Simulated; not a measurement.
# InSe/InSe (GaSe type multilayer): the gap up the ladder of methods, part 2 of 2

Aim: the gap of InSe/InSe (GaSe type multilayer) at several levels of theory on one structure, with the time that each takes.

Density functionals, hybrids and G0W0, plane waves, PAW. Known limits of the many-body steps: finite bands, screening cutoff and k mesh; no spin-orbit coupling in G0W0; d shells not analysed; screening cutoff under 40 eV in some runs.

So far. Step 3 (PBEsol+SOC on the 6×6×1 mesh): Over mesh and listed points the gap is 1.164 eV, from k = (0.067, 0.067, 0.000) to k = Γ. The least direct gap found is 1.239 eV, at k = Γ. On the 6×6×1 mesh alone the same run gives 1.215 eV, so that mesh misses an edge of PBEsol+SOC: 1.215 − 1.164 = +0.051 eV. PBEsol+SOC against PBEsol: 1.164 − 1.181 = −0.017 eV, with the same mesh, set of files (read in its fully relativistic form for the spin-orbit run) and cutoff, and both edges at the same k points.

### 5. G0W0@PBEsol, 6×6×1 mesh, 905 empty bands, screening to 70 eV

G0W0 replaces the xc potential by a self-energy built once from the orbitals of the start. Levels are corrected in the window of bands that the input names, at points of the mesh.

This step: G0W0 on PBEsol, plane waves, PAW.

input.yaml reads:

```yaml
crystal:
  lattice:
    - [3.9535541565, 0.0, 0.0]
    - [-1.9767770782, 3.4238783348, 0.0]
    - [0.0, 0.0, 50.3]
  atoms:
    - { symbol: In, position: [0.3333333333, 0.6666666667, 0.4460873894] }
    - { symbol: In, position: [0.3333333333, 0.6666666667, 0.3913623869] }
    - { symbol: Se, position: [0.6666666667, 0.3333333333, 0.4718284051] }
    - { symbol: Se, position: [0.6666666667, 0.3333333333, 0.3655531428] }
    - { symbol: In, position: [0.6666666667, 0.3333333333, 0.6086376131] }
    - { symbol: In, position: [0.6666666667, 0.3333333333, 0.5539126106] }
    - { symbol: Se, position: [0.3333333333, 0.6666666667, 0.6344468572] }
    - { symbol: Se, position: [0.3333333333, 0.6666666667, 0.5281715949] }
  periodic: [true, true, false]
kpoints:
  mp_grid: { grid: [6, 6, 1] }
hamiltonian:
  xc: pbesol
scf:
  occupations: { method: fixed }
  convergence: { dr2_threshold: 1.0e-10 }
gw:
  n_empty_bands: 905
  ecut_chi: 70.0
  qp_bands: [v2, c2]
  qp_kpoints: band_edges
  screening: { model: contour_deformation }
```

Started as:

```bash
$ dft run input.yaml --threads 3 --pin off --max-ram 92160MiB --backend cuda --events-out ev --progress --plain --runs-dir out --devices 1 --max-vram 13GiB
```

Numbers of over 12 decimals in the logs are rounded to 6 here.

The log of the run:

```text
GPUs: using 1 of 1 available (devices: 1).
[...]
GPU FFT provider: cuFFT
GPU libraries: cuBLAS 13.8.2, cuFFT 12.4.0, cuSOLVER 12.3.4
Crystal: 8 atoms, lattice volume = 680.885 Å³
Basis set: ecut = 420 eV, 13465 PW (Γ)
Bands: 70, of which v1, the nominal top of the filled ones, is band 58 counted from 1 (57 counted from 0)
Symmetry: 12 space group operations
[...]
k-points: 7 of 36
[...]
1    60     -3.0915   -10.6707    -3.3950   -14.7178  0.7622    -2.4276    -2.4393  root
[...]
6    57     -6.9499   -15.6345     1.4922   -13.6259  0.7473    -7.4729    -7.4662  root
     6    58     -6.9499   -15.6345     1.4922   -13.6259  0.7473    -7.4729    -7.4662  root
     6    59     -3.7854    -6.8975    -3.1697   -10.3896  0.7799    -3.4610    -3.4630  root
     6    60     -3.3944    -7.3724    -3.2376   -10.9713  0.7721    -3.0299    -3.0331  root
[key lines of the parts left out:]
SCF converged after 12 iterations
Free energy (F): -43802.217752 eV
Fermi energy:    -5.681331 eV
```

The job ended after 1.7 min (1 × NVIDIA H100 80GB HBM3 (shared by 6 runs) with 3 threads of AMD EPYC 7R13 (Zen 3), shared host; peak memory 4 GiB; 2.9 min of CPU time).

Numbers from this step:

```yaml
bands_summed: 963
plane_waves_in_the_screening_matrix: 939
g0w0_gap_over_the_corrected_points: 2.151 eV
k_of_the_valence_top: 0, 0.1667, 0
k_of_the_conduction_bottom: 0, 0, 0
starting_gap_on_the_mesh: 1.227 eV
z_at_the_valence_top: 0.7538
z_at_the_conduction_bottom: 0.7783
least_direct_g0w0_gap_over_the_corrected_points: 2.152 eV
```

Over 6 of 7 irreducible mesh points the G0W0 gap is 2.151 eV, from k = (0.000, 0.167, 0.000) to k = Γ. The PBEsol gap of this run on the mesh is 1.227 eV. The two states that bound the G0W0 gap lie that far apart at the start, so the correction of the gap is 2.151 − 1.227 = +0.924 eV.

### 6. Gap and time by level

Each gap is the least one over the points named; times are wall times on shared hosts, not benchmarks. A G0W0 time includes the run's own self-consistent start. Runs with listed points see these and the mesh alone, so an edge that moves elsewhere is missed. Rows marked * are further runs, not shown as steps, whose inputs differ from the G0W0 step on the same start in the columns given; solver thresholds can differ too.

```tsv
level	mesh	files, cutoff	bands summed, screening	points	gap (eV)	valence top	conduction bottom	least direct gap (eV)	time
PBEsol	6×6×1	soft_2 PAW, 420 eV	-	mesh and path	1.181	(0.067, 0.067, 0.000)	Γ	1.281	9.1 s
PBEsol+SOC	6×6×1	soft_2 PAW, 420 eV	-	mesh and listed points	1.164	(0.067, 0.067, 0.000)	Γ	1.239	15 s
HSE06	6×6×1	soft_2 PAW, 420 eV	-	mesh and listed points	2.025	(0.067, 0.067, 0.000)	Γ	2.089	1.9 min
G0W0@PBEsol*	6×6×1	soft_2 PAW, 420 eV	420, 38 eV	6 of 7 irreducible mesh points	2.114	(0.000, 0.167, 0.000)	Γ	2.137	74 s
G0W0@PBEsol	6×6×1	soft_2 PAW, 420 eV	963, 70 eV	6 of 7 irreducible mesh points	2.151	(0.000, 0.167, 0.000)	Γ	2.152	1.7 min
```

### 7. Outcome

| Item | Value |
| --- | --- |
| PBEsol, over mesh and path | 1.181 eV |
| PBEsol+SOC, over mesh and listed points | 1.164 eV |
| HSE06, over mesh and listed points | 2.025 eV |
| G0W0@PBEsol (963 bands, 6×6×1), over 6 of 7 irreducible mesh points | 2.151 eV |
| known limits | finite bands, screening cutoff and k mesh; no spin-orbit coupling in G0W0; d shells not analysed; screening cutoff under 40 eV in some runs |

In words: The rows run from 1.164 eV (PBEsol+SOC) to 2.151 eV (G0W0@PBEsol (963 bands, 6×6×1)). They differ in bands and screening cutoff of G0W0 and the points over which the gap was sought as well as in level, so only pairs that share these are like for like. PBEsol+SOC against PBEsol: 1.164 − 1.181 = −0.017 eV, with the same mesh, set of files (read in its fully relativistic form for the spin-orbit run) and cutoff, and both edges at the same k points. The spin-orbit run sees mesh and listed points alone, so its gap is an upper bound: the coupling can move an edge off these points, and the change over the zone, its sign included where it is small, is not known. HSE06 against PBEsol: 2.025 − 1.181 = +0.844 eV, with the same mesh, files and cutoff, and both edges at the same k points. G0W0@PBEsol (963 bands, 6×6×1) moves the gap of its own start on the mesh by 2.151 − 1.227 = +0.924 eV, between the same two levels. Over mesh and path, PBEsol puts the valence top at k = (0.067, 0.067, 0.000), where no G0W0 correction was computed. The G0W0 gap over the whole zone is therefore not known from this run; at its settings it can only be equal to or under the 2.151 eV found, and no correction is carried over from another point. For the start itself the gap is 1.181 eV over mesh and path and 1.227 eV on the mesh of the G0W0 run. What spin-orbit coupling does to the G0W0 levels was not computed, so no sum with the G0W0 gap is formed. For G0W0@PBEsol: from 420 bands and 38 eV to 963 bands and 70 eV the gap moves by 2.151 − 2.114 = +0.037 eV; bands and screening cutoff rise together, so their parts are not told apart. Two runs can't test a law of convergence, so the limit is not known. The G0W0 runs are scalar-relativistic. One-shot GW is known to converge slowly in bands for compounds with shallow d shells. The cell holds In; the filling of the d shell and its place against the gap were not analysed here. No pair of G0W0 runs that differ in the mesh alone is shown (6×6×1 is a supercell whose nearest images lie 24 Å apart), so the error from the mesh is not known here. G0W0 is shown with one set of atomic data (soft_2 PAW), so the error from the files is not known here. A screening cutoff under 40 eV is crude: G0W0@PBEsol with 420 bands at 38 eV.

[Paths, hosts, dates, memory and timing lines, banners, echoed tables and standing remarks are left out of the program output.]

[Logs are printed without paths, hosts, clocks, repeated set-up lines and the standing remarks that a program may print on its own settings, such as how far it seeks lower states.]

[Runs of the session that timed out or met a known fault of the program may be left out.]

[Cells called generated may have been cut or substituted from an entry of the Crystallography Open Database or the Materials Project.]

[Hosts, paths, dates, database ids (printed as entryN), source tags and the programs' standing remarks are cut or masked in the printed files.]
